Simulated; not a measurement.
Some values are withheld and marked by numbers in brackets.

```cif
data_w2se3s
_symmetry_space_group_name_H-M 'P 1'
_symmetry_Int_Tables_number 1
_cell_length_a 3.2187
_cell_length_b 3.2187
_cell_length_c 50.0643
_cell_angle_alpha 90.000
_cell_angle_beta 90.000
_cell_angle_gamma 120.000
_cell_volume 449.18
loop_
_atom_site_label
_atom_site_type_symbol
_atom_site_fract_x
_atom_site_fract_y
_atom_site_fract_z
_atom_site_occupancy
Se1 Se 0.33333 0.66667 0.40348 1
W2 W 0.00000 0.00000 0.43695 1
Se3 Se 0.33333 0.66667 0.47049 1
Se4 Se 0.00000 0.00000 0.53256 1
W5 W 0.66667 0.33333 0.56626 1
S6 S 0.00000 0.00000 0.59652 1
_calc_subject 'The stack of 2H-WSe2 under 2H-WSSe, shifted by two thirds of the diagonal under a gate'
_calc_method 'plane-wave DFT, LDA, built-in PAW (and 1 further level or step)'
_calc_program 'unnamed code'
_calc_settings_of_one_run 'cutoff 420 eV, 36×36×1 k-mesh, Fermi-Dirac occupations, smearing width 0.05 eV, 2 layers, stack of 2H-WSe2 under 2H-WSSe, shifted by two thirds of the diagonal, gates one, above, added electrons 0, PAW set soft 2, distance from the layer to a gate 5 Å'
_calc_cost '10 runs, 21 min in all on 4 threads of Arm Neoverse V2, shared host (the runs of this entry)'
_calc_notes 'The program’s warnings: xc potential rough in thin density. Spin-orbit coupling is left out, which matters for the bands of elements this heavy.'
_calc_gap_with_uncharged_gates '1.29 eV'
_calc_gate_voltage_at_6x1e13_holes_per_cm2 '-5.06 V'
_calc_gate_voltage_at_6x1e13_electrons_per_cm2 '+5.17 V'
_calc_total_capacitance_near_4x1e13_holes_per_cm2 '[1]'
```

**Question.** What are the withheld values?

[1] total capacitance near 4×10¹³ holes per cm² (2H-WSe2 under 2H-WSSe, AC): 2.14 µF/cm². Plates 5 Å apart would give 1.77 µF/cm² in vacuum; the computed total runs from 0.86 to 2.14 µF/cm². A value over that of the plates means that the screening charge has its centre outside the outer atoms; a low density of states works the other way.

[Logs are printed without paths, hosts, clocks, repeated set-up lines and the standing remarks that a program may print on its own settings, such as how far it seeks lower states.]

[Hosts, paths, dates, database ids (printed as entryN), source tags and the programs' standing remarks are cut or masked in the printed files.]

[Maps of the electrostatic potential energy from the program leave out the sawtooth potential of an applied field or a dipole correction, so their vacuum need not be flat; planar profiles and work functions include it.]
